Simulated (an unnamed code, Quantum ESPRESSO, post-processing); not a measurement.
# 1T-MgF2, 1 layer in a field-effect set-up, part 6 of 8

Aim: where the induced charge goes and how the bands change when 1T-MgF2, 1 layer is doped by a gate.

Quantum ESPRESSO 7.5; plane-wave DFT, LDA, GBRV ultrasoft pseudopotentials; geometry by the unnamed code with PAW datasets.

So far. Step 7 (Ground state: charge 0.0166 e against a gate): The run needed 11 iterations to bring the estimated error under 1e-07 Ry. Step 8 (Valence density): The density integrates to 23.983 electrons, as the 23.98 of the input ask.

### Step 18. Potential by pp.x

Input file g3.pot.in:

```
&inputpp
  prefix = 'g3'
  outdir = './out'
  filplot = 'g3.pot.dat'
  plot_num = 11
/
```

Command:

```sh
$ OMP_NUM_THREADS=1 mpirun -n 4 pp.x -in g3.pot.in > g3.pot.out
```

Each curve counts from the Fermi level of its own run.

The runs together. Table of potential energy by z:

```csv
z (Å),2.0×10¹³ holes per cm² (eV),6.0×10¹³ holes per cm² (eV),1.19×10¹⁴ holes per cm² (eV)
0,9.83,9.75,9.62
1,9.83,9.75,9.62
2,9.83,9.75,9.62
3,9.83,9.75,9.62
4,31.4,31.3,31.1
5,37.0,37.0,36.8
6,38.8,42.1,47.1
7,38.4,41.1,45.0
8,10.8,12.8,15.6
9,10.5,11.7,13.4
10,9.58,10.1,10.8
11,-2.98,-2.81,-2.63
12,-6.25,-6.24,-6.26
13,-0.626,-0.686,-0.798
14,9.58,9.50,9.37
15,9.82,9.74,9.62
16,9.83,9.75,9.62
17,9.83,9.75,9.62
18,9.83,9.75,9.62
19,9.83,9.75,9.62
20,9.83,9.75,9.62
21,9.83,9.75,9.62
22,9.83,9.75,9.62
23,9.83,9.75,9.62
```

### Step 19. Bands along a path: charge 0.0999 e against a gate

Input file g3.bands.in:

```
&control
  prefix = 'g3.bands'
  outdir = './out'
  pseudo_dir = './pseudo'
  calculation = 'bands'
  tefield = .true.
  dipfield = .true.
  gate = .true.
/
&system
  ibrav = 0
  nat = 3
  ntyp = 2
  ecutwfc = 40
  ecutrho = 200
  occupations = 'smearing'
  smearing = 'fd'
  degauss = 0.004
  edir = 3
  emaxpos = 0.231812
  eopreg = 0.01
  eamp = 0.0
  zgate = 0.243812
  block = .true.
  block_1 = 0.159739
  block_2 = 0.327885
  block_height = 2.0
  tot_charge = 0.0999
  nbnd = 18
/
&electrons
  conv_thr = 1e-07
  mixing_beta = 0.4
  electron_maxstep = 120
  mixing_mode = 'local-TF'
/
ATOMIC_SPECIES
  F   18.9984  f_lda_v1.4.uspp.F.UPF
  Mg  24.3050  mg_lda_v1.4.uspp.F.UPF
CELL_PARAMETERS angstrom
  3.10897966764449 0.00000000000000 -0.00000000000000
  -1.55448983382225 2.69245537202943 0.00000000000000
  -0.00000000000000 0.00000000000000 23.78885438200000
ATOMIC_POSITIONS crystal
  F   0.666666666667 0.333333333333 0.460363033440
  Mg  -0.000000000000 0.000000000000 0.499999999119
  F   0.333333333333 0.666666666667 0.539636967441
K_POINTS crystal_b
4
  0.0000000000 0.0000000000 0.0000000000 14
  0.5000000000 0.0000000000 0.0000000000 14
  0.3333333333 0.3333333333 0.0000000000 14
  0.0000000000 0.0000000000 0.0000000000 1
```

Command:

```sh
$ cp -r out/g3.save out/g3.bands.save
$ cp out/g3.xml out/g3.bands.xml
$ OMP_NUM_THREADS=1 mpirun -n 4 pw.x -nk 4 -in g3.bands.in > g3.bands.out
```

Output:

```text
[banner, memory and clock lines left out]
Program PWSCF v.7.5 starts
[citation notice left out]

[...]
Message from routine setup:
[...]
bravais-lattice index     =            0
     lattice parameter (alat)  =       5.8751  a.u.
     unit-cell volume          =    1343.8058 (a.u.)^3
     number of atoms/cell      =            3
     number of atomic types    =            2
     number of electrons       =        23.90
     number of Kohn-Sham states=           18
     kinetic-energy cutoff     =      40.0000  Ry
     charge density cutoff     =     200.0000  Ry
     Exchange-correlation=  SLA  PZ   NOGX NOGC
                           (   1   1   0   0   0   0   0)

[...]
PseudoPot. # 1 for F  read from file:
     ./pseudo/f_lda_v1.4.uspp.F.UPF
     Pseudo is Ultrasoft, Zval =  7.0
     Generated by new atomic code, or converted to UPF format
     Using radial grid of  799 points,  4 beta functions with:
                l(1) =   0
                l(2) =   0
                l(3) =   1
                l(4) =   1
     Q(r) pseudized with  8 coefficients,  rinner =    0.950   0.950   0.950

     PseudoPot. # 2 for Mg read from file:
     ./pseudo/mg_lda_v1.4.uspp.F.UPF
     Pseudo is Ultrasoft, Zval = 10.0
     Generated by new atomic code, or converted to UPF format
     Using radial grid of  821 points,  7 beta functions with:
                l(1) =   0
                l(2) =   0
                l(3) =   0
                l(4) =   1
                l(5) =   1
                l(6) =   2
                l(7) =   2
     Q(r) pseudized with  8 coefficients,  rinner =    1.200   1.200   1.200
                                                       1.200   1.200

     atomic species   valence    mass     pseudopotential
     F                 7.00    18.99840     F ( 1.00)
     Mg               10.00    24.30500     Mg( 1.00)

      6 Sym. Ops. (no inversion) found

                                    s                        frac. trans.

      isym =  1     identity

 cryst.   s( 1) = (     1          0          0      )
                  (     0          1          0      )
                  (     0          0          1      )

 cart.    s( 1) = (  1.0000000 -0.0000000  0.0000000 )
                  (  0.0000000  1.0000000  0.0000000 )
                  (  0.0000000  0.0000000  1.0000000 )

      isym =  2     120 deg rotation - cryst. axis [0,0,1]

 cryst.   s( 2) = (     0          1          0      )
                  (    -1         -1          0      )
                  (     0          0          1      )

 cart.    s( 2) = ( -0.5000000 -0.8660254  0.0000000 )
                  (  0.8660254 -0.5000000  0.0000000 )
                  (  0.0000000  0.0000000  1.0000000 )

      isym =  3     120 deg rotation - cryst. axis [0,0,-1]

 cryst.   s( 3) = (    -1         -1          0      )
                  (     1          0          0      )
                  (     0          0          1      )

 cart.    s( 3) = ( -0.5000000  0.8660254  0.0000000 )
                  ( -0.8660254 -0.5000000  0.0000000 )
                  (  0.0000000  0.0000000  1.0000000 )

      isym =  4     inv. 180 deg rotation - cart. axis [1,0,0]

 cryst.   s( 4) = (    -1          0          0      )
                  (     1          1          0      )
                  (     0          0          1      )

 cart.    s( 4) = ( -1.0000000 -0.0000000  0.0000000 )
                  (  0.0000000  1.0000000  0.0000000 )
                  (  0.0000000  0.0000000  1.0000000 )

      isym =  5     inv. 180 deg rotation - cryst. axis [0,1,0]

 cryst.   s( 5) = (     1          1          0      )
                  (     0         -1          0      )
                  (     0          0          1      )

 cart.    s( 5) = (  0.5000000  0.8660254  0.0000000 )
                  (  0.8660254 -0.5000000  0.0000000 )
                  (  0.0000000  0.0000000  1.0000000 )

      isym =  6     inv. 180 deg rotation - cryst. axis [1,1,0]

 cryst.   s( 6) = (     0         -1          0      )
                  (    -1          0          0      )
                  (     0          0          1      )

 cart.    s( 6) = (  0.5000000 -0.8660254  0.0000000 )
                  ( -0.8660254 -0.5000000  0.0000000 )
                  (  0.0000000  0.0000000  1.0000000 )

[...]
number of k points=    43  Fermi-Dirac smearing, width (Ry)=  0.0040
[...]
Dense  grid:    64085 G-vectors     FFT dimensions: (  27,  27, 216)

     Smooth grid:    45907 G-vectors     FFT dimensions: (  24,  24, 192)

     Adding charged plate to compensate the charge of the system - add_gatefield
     see PRB 89, 245406 (2014), works only for 2D systems perpendicular to z
                                i.e. 3rd lattice vector is (0,0,c)

        prefactor of the potential in [Ha a.u.]:     0.020998
               position of the gate within cell:     0.24381
         ion-gate + gate-gate contribution to the total energy:     8.624004
                         gate-gate contribution:     0.015717

        Adding potential to prevent charge spilling into region of the gate
        Potential is linearly increased and decreased within the first/last eopreg of block_size
        block_size =  0.16815 in units of unit cell length
        block_height =  2.00000 in Ry

     The potential is recalculated from file :
     ./out/g3.bands.save/charge-density

     negative rho (up, down):  3.055E-04 0.000E+00

     Adding external electric field

     Computed dipole along edir(3) :
        Elec. dipole         -2.3773 Ry au,         -6.0425 Debye
        Ion. dipole          -2.3685 Ry au,         -6.0202 Debye
        Dipole                0.9365 Ry au,          2.3805 Debye
        Dipole field          0.0088 Ry au,

        Potential amp.       -0.7795 Ry
        Total length         44.5049 bohr

     Starting wfcs are   13 randomized atomic wfcs +    5 random wfcs

     Band Structure Calculation
     Davidson diagonalization with overlap

     Computing kpt #:     1  of    11 on this pool

     Computing kpt #:     2  of    11 on this pool

     Computing kpt #:     3  of    11 on this pool

     Computing kpt #:     4  of    11 on this pool

     Computing kpt #:     5  of    11 on this pool

     Computing kpt #:     6  of    11 on this pool

     Computing kpt #:     7  of    11 on this pool

     Computing kpt #:     8  of    11 on this pool

     Computing kpt #:     9  of    11 on this pool

     Computing kpt #:    10  of    11 on this pool

     Computing kpt #:    11  of    11 on this pool

     ethr =  4.18E-10,  avg # of iterations = 56.2

     End of band structure calculation

          k = 0.0000 0.0000 0.0000 (  5689 PWs)   bands (ev):

   -79.0498 -46.5008 -46.4758 -46.4758 -28.9982 -27.9543 -11.1031 -10.2703
   -10.2703  -9.3928  -9.3928  -9.2699  -1.6612   0.3830   0.6936   1.2449
     1.9935   3.0065

          k = 0.0357 0.0206 0.0000 (  5681 PWs)   bands (ev):

   -79.0498 -46.5007 -46.4765 -46.4760 -28.9929 -27.9542 -11.1018 -10.3015
   -10.2748  -9.4144  -9.3953  -9.2531  -1.6182   0.4105   0.7209   1.2726
     2.0214   3.0333

[...]
```

Read from the output:

```
valence top, on the run's zero       : -9.044 eV
conduction bottom, on the run's zero : -1.661 eV
gap by band count                    : 7.383 eV
```

Band numbers count within the set of bands kept for display. The electronic bands at the labelled points (eV, zero at the Fermi level; # counts the bands kept):

```csv
point,#3,#4,#5,#6
Γ,-1.33,-0.45,-0.45,-0.33
halfway,-1.50,-0.91,-0.55,-0.11
M,-1.66,-0.73,-0.66,-0.30
halfway,-1.99,-0.95,-0.58,-0.25
K,-2.25,-1.15,-0.52,-0.24
halfway,-1.69,-0.86,-0.65,-0.10
Γ,-1.33,-0.45,-0.45,-0.33
```

The electronic bands as a text plot (rows in eV):

```
   -0.2 |    *************                  *****************
   -0.3 |****             ******************                 ****
   -0.4 |*****                                               ****
   -0.5 |  ** *********           ************        **********
   -0.7 |    ***       ***********            ********     **
   -0.8 |       *       *********                  *  *****
   -0.9 |        *******         ***           **** **
   -1.0 |                           ***     ***
   -1.2 |                              *****
   -1.3 |****                                                ****
   -1.4 | *********                                      **** **
   -1.5 |    *     *****                              ***    *
   -1.7 |     **        ********                    **     **
   -1.8 |                       **                 *     **
   -1.9 |       *                 *              **     *
   -2.0 |        ***               **         ***     **
   -2.2 |********   *                **     **      **  *********
   -2.3 |        **  *****             *****     ***  **
   -2.4 |          *      **************  *******   **
   -2.5 |           *                   **         *
   -2.7 |            **                *****     **
   -2.8 |              *              *     *****
   -2.9 |               **         ***
   -3.0 |                 *********
         Γ                   M           K                      Γ
```

### Step 20. Induced charge

The planar mean oscillates, so the rows of the table below give means over windows of 1 Å about each position, cut where the curve ends. Its maxima inside the range that stand out by 2 % of the span (Å: e/Å³): 10.9: 0.00109, 11.8: -4.9e-4, 12.8: 2.8e-4. Its minima: 10.5: -0.00942, 11.2: -0.00473, 12.4: -0.00184, 13.1: -0.00168.

Table of planar mean by z; means over each step:

```csv
z (Å),planar mean (e/Å³)
6,-3.0e-8
7,-9.6e-7
8,-2.6e-5
9,-5.6e-4
10,-0.00561
11,-0.00353
12,-0.00113
13,-8.9e-4
14,-1.7e-4
15,-1.9e-6
16,1.1e-7
```

Running integral, electrons below z against z:

```csv
z (Å),"running integral, electrons below z (e/Å²)"
7,-2.1e-7
8,-6.2e-6
9,-1.5e-4
10,-0.00256
11,-0.00823
12,-0.0102
13,-0.0112
14,-0.0119
15,-0.0119
16,-0.0119
17,-0.0119
18,-0.0119
19,-0.0119
20,-0.0119
21,-0.0119
22,-0.0119
23,-0.0119
```

### Step 21. Projections on atomic orbitals

Projections on atomic orbitals tell which layers and orbitals hold the states near the zero of energy.

Input file pdos.in:

```
&projwfc
  prefix = 'g3'
  outdir = './out'
  filpdos = 'pdos'
  Emin = -11.942
  Emax = -5.942
  DeltaE = 0.04
  ngauss = 0
  degauss = 0.005
/
```

Command:

```sh
$ OMP_NUM_THREADS=1 mpirun -n 4 projwfc.x -in pdos.in > pdos.out
```

Output:

```text
[banner, memory and clock lines left out]
Program PROJWFC v.7.5 starts

          URL

     ./out/g3.save/

     IMPORTANT: XC functional enforced from input :
     Exchange-correlation= PZ
                           (   1   1   0   0   0   0   0)
     Any further DFT definition will be discarded
     Please, verify this is what you really want

     Adding charged plate to compensate the charge of the system - add_gatefield
     see PRB 89, 245406 (2014), works only for 2D systems perpendicular to z
                                i.e. 3rd lattice vector is (0,0,c)

        prefactor of the potential in [Ha a.u.]:     0.020998
               position of the gate within cell:     0.24381
         ion-gate + gate-gate contribution to the total energy:     8.624004
                         gate-gate contribution:     0.015717

        Adding potential to prevent charge spilling into region of the gate
        Potential is linearly increased and decreased within the first/last eopreg of block_size
        block_size =  0.16815 in units of unit cell length
        block_height =  2.00000 in Ry

     negative rho (up, down):  3.055E-04 0.000E+00

     Adding external electric field

     Computed dipole along edir(3) :
        Dipole                0.9365 Ry au,          2.3805 Debye
        Dipole field          0.0088 Ry au,

        Potential amp.       -0.7795 Ry
        Total length         44.5049 bohr

     Gaussian broadening (read from input): ngauss,degauss=   0    0.005000

     Calling projwave ....
     one sub-group per band group will be used

     linear algebra parallelized on   4 procs

  Problem Sizes
  natomwfc =           13
  nx       =            7
  nbnd     =           18
  nkstot   =           19
  npwx     =         1497
  nkb      =           35

     Atomic states used for projection
     (read from pseudopotential files):

     state #   1: atom   1 (F  ), wfc  1 (l=0 m= 1)
     state #   2: atom   1 (F  ), wfc  2 (l=1 m= 1)
     state #   3: atom   1 (F  ), wfc  2 (l=1 m= 2)
     state #   4: atom   1 (F  ), wfc  2 (l=1 m= 3)
     state #   5: atom   2 (Mg ), wfc  1 (l=0 m= 1)
     state #   6: atom   2 (Mg ), wfc  2 (l=1 m= 1)
     state #   7: atom   2 (Mg ), wfc  2 (l=1 m= 2)
     state #   8: atom   2 (Mg ), wfc  2 (l=1 m= 3)
     state #   9: atom   2 (Mg ), wfc  3 (l=0 m= 1)
     state #  10: atom   3 (F  ), wfc  1 (l=0 m= 1)
     state #  11: atom   3 (F  ), wfc  2 (l=1 m= 1)
     state #  12: atom   3 (F  ), wfc  2 (l=1 m= 2)
     state #  13: atom   3 (F  ), wfc  2 (l=1 m= 3)

[... projections of each state ...]
Lowdin Charges:

     Atom #   1: total charge =   7.6812, s =  1.9326,
     Atom #   1: total charge =   7.6812, p =  5.7487, pz=  1.8969, px=  1.9259, py=  1.9259,
     Atom #   2: total charge =   8.3638, s =  2.3645,
     Atom #   2: total charge =   8.3638, p =  5.9993, pz=  1.9999, px=  1.9997, py=  1.9997,
     Atom #   3: total charge =   7.7270, s =  1.9316,
     Atom #   3: total charge =   7.7270, p =  5.7955, pz=  1.9432, px=  1.9261, py=  1.9261,
     Spilling Parameter:   0.0054
```

Read from the output:

- spilling of the projection: 0.0054

The density of states has structure finer than the step of the table below, so its rows give means over 0.2 eV, whole bins alone (the curve runs from -3.00 to 3.04 eV). Peaks (eV: height): -2.88: 3.24, -2.36: 8.31, -1.68: 4.49, -0.88: 8.62, -0.64: 10.6, -0.16: 9.7.

Gaussian width 0.005 Ry. The density of states by energy, zero at the Fermi level; means over each step:

energy (eV), density of states (states/eV a cell) and a bar:
```
     -2.8        3.0 ###########
     -2.6        1.7 ######
     -2.4        5.7 ####################
     -2.2        5.5 ####################
     -2.0        2.8 ##########
     -1.8        3.1 ###########
     -1.6        3.6 #############
     -1.4        2.0 #######
     -1.2        0.5 ##
     -1.0        3.4 ############
     -0.8        6.5 #######################
     -0.6        8.4 ##############################
     -0.4        2.1 #######
     -0.2        7.7 ############################
      0.0        1.5 #####
      0.2        0.0
```

Projected DOS an atom over height of the atomic layer and energy from the Fermi level. Columns are the atomic layers from the bottom up.

Ten even steps from '_' (0.00 states/eV) to '@' (5.17 states/eV), each cell a mean:
```
______
______
______
______
______
______
______
______
______
______
______
%%__--
==__..
@@__==
++__--
______
..__==
..__==
::__==
++__**
____::
..__--
```
Columns: height of the atomic layer (Å) from 11.0 to 12.8; rows upwards: energy from the Fermi level (eV) from -3.00 to 3.04.

The atomic orbitals miss 0.5 % of the occupied states; for empty states the projections can miss much more.

On so few k points the sharp peaks and dips of the DOS are largely sampling.

(Part 6 of 8 ends here.)

[Logs are printed without paths, hosts, clocks, repeated set-up lines and the standing remarks that a program may print on its own settings, such as how far it seeks lower states.]

[Hosts, paths, dates, database ids (printed as entryN), source tags and the programs' standing remarks are cut or masked in the printed files.]

[Maps of the electrostatic potential energy from the unnamed code leave out the sawtooth potential of an applied field or a dipole correction, so their vacuum need not be flat; planar profiles and work functions include it.]
